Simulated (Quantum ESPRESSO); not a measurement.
# λ and ρ(T) of AlNi (Pm-3m) from pw.x, ph.x and EPW, part 2 of 4

How strongly do phonons scatter the electrons of AlNi (Pm-3m), and how dense must the meshes be?

Quantum ESPRESSO 7.5; DFT LDA, scalar-relativistic, plane waves, PseudoDojo 0.4.1 norm-conserving pseudopotentials.

So far. Step 2 (Relaxation): The volume ends at 11.33 Å³ an atom, -5.2 % from the start. Step 3 (Ground state): The Fermi level lies at 14.70 eV and the pressure is -0.013 GPa.

## 4. Phonons on the coarse mesh

ph.x gives the dynamical matrices and the changes of the potential on a coarse q mesh, which EPW interpolates.

Input file ph.in:

```
phonons
 &inputph
    prefix='x',
    outdir='./tmp',
    tr2_ph=1.0d-14,
    fildyn='x.dyn',
    fildvscf='dvscf',
    ldisp=.true.,
    nq1=4,
    nq2=4,
    nq3=4,
    alpha_mix(1)=0.5,
    amass(1)=26.9815,
    amass(2)=58.6934,
 /
```

Run with:

```sh
OMP_NUM_THREADS=1 mpirun -n 8 ph.x -nk 8 -in ph.in > ph.out
```

The program printed:

```text
[banner, memory and clock lines left out]
Program PHONON v.7.5

     ./tmp/x.save/

     IMPORTANT: XC functional enforced from input :
     Exchange-correlation= PW
                           (   1   4   0   0   0   0   0)
     Any further DFT definition will be discarded
     Please, verify this is what you really want

     G-vector sticks info

     Reading collected, re-writing distributed wavefunctions in ./tmp/

     Dynamical matrices for ( 4, 4, 4)  uniform grid of q-points
     (  10 q-points):
       N         xq(1)         xq(2)         xq(3)
       1   0.000000000   0.000000000   0.000000000
       2   0.000000000   0.000000000   0.250000000
       3   0.000000000   0.000000000  -0.500000000
       4   0.000000000   0.250000000   0.250000000
       5   0.000000000   0.250000000  -0.500000000
       6   0.000000000  -0.500000000  -0.500000000
       7   0.250000000   0.250000000   0.250000000
       8   0.250000000   0.250000000  -0.500000000
       9   0.250000000  -0.500000000  -0.500000000
      10  -0.500000000  -0.500000000  -0.500000000

     Number and degeneracy of irreps per q-point
       N         xq(1)         xq(2)         xq(3)   N irreps
       1   0.000000000   0.000000000   0.000000000       2
        3   3
       2   0.000000000   0.000000000   0.250000000       4
        1   1   2   2
       3   0.000000000   0.000000000  -0.500000000       4
        1   2   1   2
       4   0.000000000   0.250000000   0.250000000       6
     No degeneracy
       5   0.000000000   0.250000000  -0.500000000       6
     No degeneracy
       6   0.000000000  -0.500000000  -0.500000000       4
        1   1   2   2
       7   0.250000000   0.250000000   0.250000000       4
        1   1   2   2
       8   0.250000000   0.250000000  -0.500000000       6
     No degeneracy
       9   0.250000000  -0.500000000  -0.500000000       4
        1   1   2   2
      10  -0.500000000  -0.500000000  -0.500000000       2
        3   3

     Saving dvscf to file. Distribute only q points, not irreducible representations.

     Calculation of q =    0.0000000   0.0000000   0.0000000

     phonons

     bravais-lattice index     =            0
     lattice parameter (alat)  =       5.3476  a.u.
     unit-cell volume          =     152.9263 (a.u.)^3
     number of atoms/cell      =            2
     number of atomic types    =            2
     kinetic-energy cut-off    =      98.0000  Ry
     charge density cut-off    =     392.0000  Ry
     convergence threshold     =      1.0E-14
     beta                      =       0.5000
     number of iterations used =            4
     Exchange-correlation= PW
                           (   1   4   0   0   0   0   0)

     celldm(1)=    5.34762  celldm(2)=    0.00000  celldm(3)=    0.00000
     celldm(4)=    0.00000  celldm(5)=    0.00000  celldm(6)=    0.00000

     crystal axes: (cart. coord. in units of alat)
               a(1) = (  1.0000  0.0000  0.0000 )
               a(2) = (  0.0000  1.0000  0.0000 )
               a(3) = (  0.0000  0.0000  1.0000 )

     reciprocal axes: (cart. coord. in units 2 pi/alat)
               b(1) = (  1.0000  0.0000  0.0000 )
               b(2) = (  0.0000  1.0000  0.0000 )
               b(3) = (  0.0000  0.0000  1.0000 )

     Atoms inside the unit cell:

     Cartesian axes

     site n.  atom      mass           positions (alat units)
        1  Al     26.9815   tau(    1) = (    0.00000    0.00000    0.00000  )
        2  Ni     58.6934   tau(    2) = (    0.50000    0.50000    0.50000  )

     Computing dynamical matrix for
                    q = (   0.0000000   0.0000000   0.0000000 )

     49 Sym.Ops. (with q -> -q+G )

     G cutoff =  283.9538  (  20005 G-vectors)     FFT grid: ( 36, 36, 36)

     number of k points=    35  Marzari-Vanderbilt smearing, width (Ry)=  0.0200

     PseudoPot. # 1 for Al read from file:
     ./pseudo/Al.upf
     Pseudo is Norm-conserving + core correction, Zval =  3.0
     Using radial grid of 1854 points,  6 beta functions with:
                l(1) =   0
                l(2) =   0
                l(3) =   1
                l(4) =   1
                l(5) =   2
                l(6) =   2

     PseudoPot. # 2 for Ni read from file:
     ./pseudo/Ni.upf
     Pseudo is Norm-conserving + core correction, Zval = 18.0
     Using radial grid of 1340 points,  6 beta functions with:
                l(1) =   0
                l(2) =   0
                l(3) =   1
                l(4) =   1
                l(5) =   2
                l(6) =   2

     Mode symmetry, O_h (m-3m)  point group:

     Atomic displacements:
     There are    2 irreducible representations

     Representation     1      3 modes -  To be done

     Representation     2      3 modes -  To be done

     Alpha used in Ewald sum =   2.8000

     Representation #   1 modes #   1   2   3

     Self-consistent Calculation

     Pert. #  1: Fermi energy shift (Ry) =    -1.1029E-23     0.0000E+00
     Pert. #  2: Fermi energy shift (Ry) =     4.4116E-24     0.0000E+00
     Pert. #  3: Fermi energy shift (Ry) =    -4.4116E-24     0.0000E+00

      thresh= 1.000E-02 alpha_mix =  0.500 |ddv_scf|^2 =  2.301E-05

     Pert. #  1: Fermi energy shift (Ry) =    -1.1029E-24     0.0000E+00
     Pert. #  2: Fermi energy shift (Ry) =    -1.1029E-24     0.0000E+00
     Pert. #  3: Fermi energy shift (Ry) =    -2.2058E-24     0.0000E+00

      thresh= 4.797E-04 alpha_mix =  0.500 |ddv_scf|^2 =  2.741E-07

     Pert. #  1: Fermi energy shift (Ry) =    -1.6371E-25     0.0000E+00
     Pert. #  2: Fermi energy shift (Ry) =     6.8932E-26     0.0000E+00
     Pert. #  3: Fermi energy shift (Ry) =     0.0000E+00     0.0000E+00

      thresh= 5.235E-05 alpha_mix =  0.500 |ddv_scf|^2 =  1.961E-08

     Pert. #  1: Fermi energy shift (Ry) =     6.0315E-26     0.0000E+00
     Pert. #  2: Fermi energy shift (Ry) =     0.0000E+00     0.0000E+00
     Pert. #  3: Fermi energy shift (Ry) =    -1.7233E-26     0.0000E+00

      thresh= 1.400E-05 alpha_mix =  0.500 |ddv_scf|^2 =  1.188E-10

     Pert. #  1: Fermi energy shift (Ry) =     1.0771E-26     0.0000E+00
     Pert. #  2: Fermi energy shift (Ry) =     8.6165E-27     0.0000E+00
     Pert. #  3: Fermi energy shift (Ry) =     4.3082E-27     0.0000E+00

      thresh= 1.090E-06 alpha_mix =  0.500 |ddv_scf|^2 =  2.707E-12

     Pert. #  1: Fermi energy shift (Ry) =    -1.0771E-26     0.0000E+00
[...]
thresh= 1.645E-07 alpha_mix =  0.500 |ddv_scf|^2 =  5.535E-14

[...]
thresh= 2.353E-08 alpha_mix =  0.500 |ddv_scf|^2 =  4.047E-16

     End of self-consistent calculation

     Convergence has been achieved

[...]
k = 0.1250 0.3750 0.3750 (  2506 PWs)   bands (ev):

[...]
k =-0.3750-0.1250-0.1250 (  2514 PWs)   bands (ev):

[...]
k = 0.1250 0.3750-0.5000 (  2504 PWs)   bands (ev):

[...]
k =-0.3750-0.1250-1.0000 (  2510 PWs)   bands (ev):

[...]
k = 0.1250-0.5000-0.5000 (  2504 PWs)   bands (ev):

[...]
k =-0.3750-1.0000-1.0000 (  2497 PWs)   bands (ev):

[...]
k = 0.2500 0.2500 0.2500 (  2494 PWs)   bands (ev):

[...]
k =-0.2500-0.2500-0.2500 (  2494 PWs)   bands (ev):

[...]
k = 0.2500 0.2500 0.3750 (  2499 PWs)   bands (ev):

[...]
k =-0.2500-0.2500-0.1250 (  2511 PWs)   bands (ev):

[...]
k = 0.2500 0.2500-0.5000 (  2516 PWs)   bands (ev):

[...]
k =-0.2500-0.2500-1.0000 (  2512 PWs)   bands (ev):

[...]
k = 0.2500 0.3750 0.3750 (  2494 PWs)   bands (ev):

[...]
k =-0.2500-0.1250-0.1250 (  2511 PWs)   bands (ev):

[...]
k = 0.2500 0.3750-0.5000 (  2504 PWs)   bands (ev):

[...]
k =-0.2500-0.1250-1.0000 (  2507 PWs)   bands (ev):

[...]
k = 0.2500-0.5000-0.5000 (  2484 PWs)   bands (ev):

[...]
k =-0.2500-1.0000-1.0000 (  2501 PWs)   bands (ev):

[...]
k = 0.3750 0.3750 0.3750 (  2485 PWs)   bands (ev):

   -87.8893 -48.7275 -48.7273 -48.7273   9.4788  10.7296  10.7296  13.0783
    13.0783  13.4228  16.7513  16.7513  18.8559  21.2562  21.2562

          k =-0.1250-0.1250-0.1250 (  2502 PWs)   bands (ev):

   -87.8934 -48.7106 -48.7103 -48.7103   4.1392  11.3425  11.3425  12.7798
    12.8560  12.8560  18.5232  18.5232  19.7224  26.3591  26.3591

          k = 0.3750 0.3750-0.5000 (  2480 PWs)   bands (ev):

   -87.8890 -48.7316 -48.7270 -48.7269   9.9160  10.5155  10.6369  13.1117
    13.2496  14.7806  15.0739  17.8911  19.1409  19.6686  20.7064

          k =-0.1250-0.1250-1.0000 (  2506 PWs)   bands (ev):

   -87.8937 -48.7108 -48.7107 -48.7061   3.8470  11.2745  11.3287  12.8098
    12.9497  13.0031  18.1991  18.9353  21.2045  24.1210  26.3411

          k = 0.3750-0.5000-0.5000 (  2480 PWs)   bands (ev):

   -87.8887 -48.7312 -48.7312 -48.7266  10.1716  10.4835  10.4835  13.2019
    13.6898  15.7653  15.7653  16.6082  18.1872  20.7293  20.8648

          k =-0.1250-1.0000-1.0000 (  2501 PWs)   bands (ev):

   -87.8940 -48.7111 -48.7064 -48.7064   3.5518  11.2210  11.3193  12.9593
    12.9593  13.1017  18.2257  20.8228  20.8228  23.1705  25.0675

          k =-0.5000-0.5000-0.5000 (  2512 PWs)   bands (ev):

   -87.8884 -48.7308 -48.7308 -48.7308  10.3769  10.3769  10.3769  13.6945
    13.6945  16.7387  16.7387  16.7387  18.7873  19.4879  19.4879

          k =-1.0000-1.0000-1.0000 (  2517 PWs)   bands (ev):

   -87.8943 -48.7067 -48.7067 -48.7067   3.2538  11.2489  11.2489  13.0875
    13.0875  13.0875  20.4344  20.4344  20.4344  23.1672  23.1672

     the Fermi energy is    14.6957 ev

     Writing config to output data dir ./tmp/_ph0/x.q_10/x.save/ :
     XML data file

     phonons

     bravais-lattice index     =            0
     lattice parameter (alat)  =       5.3476  a.u.
     unit-cell volume          =     152.9263 (a.u.)^3
     number of atoms/cell      =            2
     number of atomic types    =            2
     kinetic-energy cut-off    =      98.0000  Ry
     charge density cut-off    =     392.0000  Ry
     convergence threshold     =      1.0E-14
     beta                      =       0.5000
     number of iterations used =            4
     Exchange-correlation= PW
                           (   1   4   0   0   0   0   0)

     celldm(1)=    5.34762  celldm(2)=    0.00000  celldm(3)=    0.00000
     celldm(4)=    0.00000  celldm(5)=    0.00000  celldm(6)=    0.00000

     crystal axes: (cart. coord. in units of alat)
               a(1) = (  1.0000  0.0000  0.0000 )
               a(2) = (  0.0000  1.0000  0.0000 )
               a(3) = (  0.0000  0.0000  1.0000 )

     reciprocal axes: (cart. coord. in units 2 pi/alat)
               b(1) = (  1.0000  0.0000  0.0000 )
               b(2) = (  0.0000  1.0000  0.0000 )
               b(3) = (  0.0000  0.0000  1.0000 )

     Atoms inside the unit cell:

     Cartesian axes

     site n.  atom      mass           positions (alat units)
        1  Al     26.9815   tau(    1) = (    0.00000    0.00000    0.00000  )
        2  Ni     58.6934   tau(    2) = (    0.50000    0.50000    0.50000  )

     Computing dynamical matrix for
                    q = (  -0.5000000  -0.5000000  -0.5000000 )

     49 Sym.Ops. (with q -> -q+G )

     G cutoff =  283.9538  (  20005 G-vectors)     FFT grid: ( 36, 36, 36)

     number of k points=    70  Marzari-Vanderbilt smearing, width (Ry)=  0.0200

     PseudoPot. # 1 for Al read from file:
     ./pseudo/Al.upf
     Pseudo is Norm-conserving + core correction, Zval =  3.0
     Using radial grid of 1854 points,  6 beta functions with:
                l(1) =   0
                l(2) =   0
                l(3) =   1
                l(4) =   1
                l(5) =   2
                l(6) =   2

     PseudoPot. # 2 for Ni read from file:
     ./pseudo/Ni.upf
     Pseudo is Norm-conserving + core correction, Zval = 18.0
     Using radial grid of 1340 points,  6 beta functions with:
                l(1) =   0
                l(2) =   0
                l(3) =   1
                l(4) =   1
                l(5) =   2
                l(6) =   2

     Mode symmetry, O_h (m-3m)  point group:

     Atomic displacements:
     There are    2 irreducible representations

     Representation     1      3 modes -  To be done

     Representation     2      3 modes -  To be done

     Alpha used in Ewald sum =   2.8000

     Representation #   1 modes #   1   2   3

     Self-consistent Calculation

      thresh= 1.000E-02 alpha_mix =  0.500 |ddv_scf|^2 =  4.553E-05

      thresh= 6.748E-04 alpha_mix =  0.500 |ddv_scf|^2 =  6.174E-07

      thresh= 7.857E-05 alpha_mix =  0.500 |ddv_scf|^2 =  4.092E-08

      thresh= 2.023E-05 alpha_mix =  0.500 |ddv_scf|^2 =  1.899E-10

      thresh= 1.378E-06 alpha_mix =  0.500 |ddv_scf|^2 =  1.321E-12

      thresh= 1.149E-07 alpha_mix =  0.500 |ddv_scf|^2 =  1.770E-13

      thresh= 4.207E-08 alpha_mix =  0.500 |ddv_scf|^2 =  7.239E-17

     End of self-consistent calculation

     Convergence has been achieved

     Representation #   2 modes #   4   5   6

     Self-consistent Calculation

      thresh= 1.000E-02 alpha_mix =  0.500 |ddv_scf|^2 =  4.185E-08

      thresh= 2.046E-05 alpha_mix =  0.500 |ddv_scf|^2 =  9.051E-10

      thresh= 3.008E-06 alpha_mix =  0.500 |ddv_scf|^2 =  1.371E-10

      thresh= 1.171E-06 alpha_mix =  0.500 |ddv_scf|^2 =  5.949E-14

      thresh= 2.439E-08 alpha_mix =  0.500 |ddv_scf|^2 =  4.203E-15

     End of self-consistent calculation

     Convergence has been achieved

     Number of q in the star =    1
     List of q in the star:
          1  -0.500000000  -0.500000000  -0.500000000

     Diagonalizing the dynamical matrix

     q = (   -0.500000000  -0.500000000  -0.500000000 )

 **************************************************************************
     freq (    1) =       5.050472 [THz] =     168.465617 [cm-1]
     freq (    2) =       5.050472 [THz] =     168.465617 [cm-1]
     freq (    3) =       5.050472 [THz] =     168.465617 [cm-1]
     freq (    4) =      10.469037 [THz] =     349.209485 [cm-1]
     freq (    5) =      10.469037 [THz] =     349.209485 [cm-1]
     freq (    6) =      10.469037 [THz] =     349.209485 [cm-1]
 **************************************************************************

     Mode symmetry, O_h (m-3m)  point group:

     freq (   1-   3) =        168.5  [cm-1]   --> T_2g G_25' G_5+
     freq (   4-   6) =        349.2  [cm-1]   --> T_1u G_15  G_4-
```

The job ended after 17 min (8 MPI ranks of Arm Neoverse V2, shared host).

Numbers from this step:

* lowest frequency off the zone centre: 68.96 cm⁻¹
* largest magnitude of the acoustic modes at the zone centre, before the sum rule: 23.15 cm⁻¹

Frequencies at the irreducible wavevectors:

```
  q1    q2    q3  star  mode 1 (cm⁻¹)  mode 2 (cm⁻¹)  mode 3 (cm⁻¹)  mode 4 (cm⁻¹)  mode 5 (cm⁻¹)  mode 6 (cm⁻¹)
   0     0     0     1          -23.1          -23.1          -23.1          308.7          308.7          308.7
   0     0  0.25     6          123.3          123.3          143.1          293.3          293.3            334
   0     0   0.5     3          176.3          176.3          209.7          274.2          274.2          380.6
   0  0.25  0.25    12             69          159.6          173.9          282.8          328.6          338.2
   0  0.25   0.5    12          132.6          163.5          189.4          269.7          330.3          375.8
   0   0.5   0.5     3            133            133            201          266.1          367.8          367.8
0.25  0.25  0.25     8          111.5          111.5          175.8            327            327          330.9
0.25  0.25   0.5    12          144.4          148.6          149.5          313.5          326.1          370.2
0.25   0.5   0.5     6          146.6          146.6          164.8          309.7          360.9          360.9
 0.5   0.5   0.5     1          168.5          168.5          168.5          349.2          349.2          349.2
```

The lowest mode off the zone centre lies at 69.0 cm⁻¹ and the highest of all solved modes at 381 cm⁻¹, so the solved wavevectors are stable. The acoustic modes at the centre lie within 23 cm⁻¹ of zero before the sum rule is imposed.

## 5. Bands for the check

Bands on a path serve later as the test of the Wannier interpolation; inside the frozen window, points that lie on the coarse mesh match by construction, and those between them test it.

Input file bands.in:

```
 &control
    calculation='bands',
    prefix='x',
    outdir='./tmp',
    pseudo_dir='./pseudo',
    verbosity='high',
 /
 &system
    ibrav=0,
    nat=2,
    ntyp=2,
    ecutwfc=98.0,
    occupations='smearing',
    smearing='mv',
    degauss=0.02,
    nbnd=43,
 /
 &electrons
    conv_thr=1.0d-10,
 /
ATOMIC_SPECIES
 Al     26.9815  Al.upf
 Ni     58.6934  Ni.upf
CELL_PARAMETERS angstrom
     2.829839600    0.000000000    0.000000000
     0.000000000    2.829839600    0.000000000
     0.000000000    0.000000000    2.829839600
ATOMIC_POSITIONS crystal
 Al     0.000000000   0.000000000   0.000000000
 Ni     0.500000000   0.500000000   0.500000000
K_POINTS crystal
64
 0.00000000 0.00000000 0.00000000 0.01562500
 0.00000000 0.05555556 0.00000000 0.01562500
 0.00000000 0.11111111 0.00000000 0.01562500
 0.00000000 0.16666667 0.00000000 0.01562500
[the list of k-points goes on]
```

Run with:

```sh
OMP_NUM_THREADS=1 mpirun -n 8 pw.x -nk 8 -in bands.in > bands.out
```

The program printed:

```text
[banner, memory and clock lines left out]
[...]
number of Kohn-Sham states=           43
```

The job ended after 8.5 s (8 MPI ranks).

## 6. States on the coarse mesh

Wannier functions need the states on a full uniform k mesh, and the couplings need it to be a multiple of the q mesh.

Input file nscf.in:

```
 &control
    calculation='nscf',
    prefix='x',
    outdir='./tmp',
    pseudo_dir='./pseudo',
    verbosity='high',
 /
 &system
    ibrav=0,
    nat=2,
    ntyp=2,
    ecutwfc=98.0,
    occupations='smearing',
    smearing='mv',
    degauss=0.02,
    nbnd=43,
 /
 &electrons
    conv_thr=1.0d-11,
 /
ATOMIC_SPECIES
 Al     26.9815  Al.upf
 Ni     58.6934  Ni.upf
CELL_PARAMETERS angstrom
     2.829839600    0.000000000    0.000000000
     0.000000000    2.829839600    0.000000000
     0.000000000    0.000000000    2.829839600
ATOMIC_POSITIONS crystal
 Al     0.000000000   0.000000000   0.000000000
 Ni     0.500000000   0.500000000   0.500000000
K_POINTS crystal
512
 0.00000000 0.00000000 0.00000000 0.00195312
 0.00000000 0.00000000 0.12500000 0.00195312
 0.00000000 0.00000000 0.25000000 0.00195312
 0.00000000 0.00000000 0.37500000 0.00195312
[the list of k-points goes on]
```

Run with:

```sh
OMP_NUM_THREADS=1 mpirun -n 8 pw.x -nk 8 -in nscf.in > nscf.out
```

The program printed:

```text
[banner, memory and clock lines left out]
[...]
number of Kohn-Sham states=           43
     the Fermi energy is    14.6957 ev
```

Wall time 65 s (8 MPI ranks); 8.6 min of CPU time.

[end of part 2 of 4]

[The logs of pw.x and epw.x are selected lines.]

[Logs are printed without paths, hosts, clocks, repeated set-up lines and the standing remarks that a program may print on its own settings, such as how far it seeks lower states.]

[Hosts, paths, dates, database ids (printed as entryN), source tags and the programs' standing remarks are cut or masked in the printed files.]
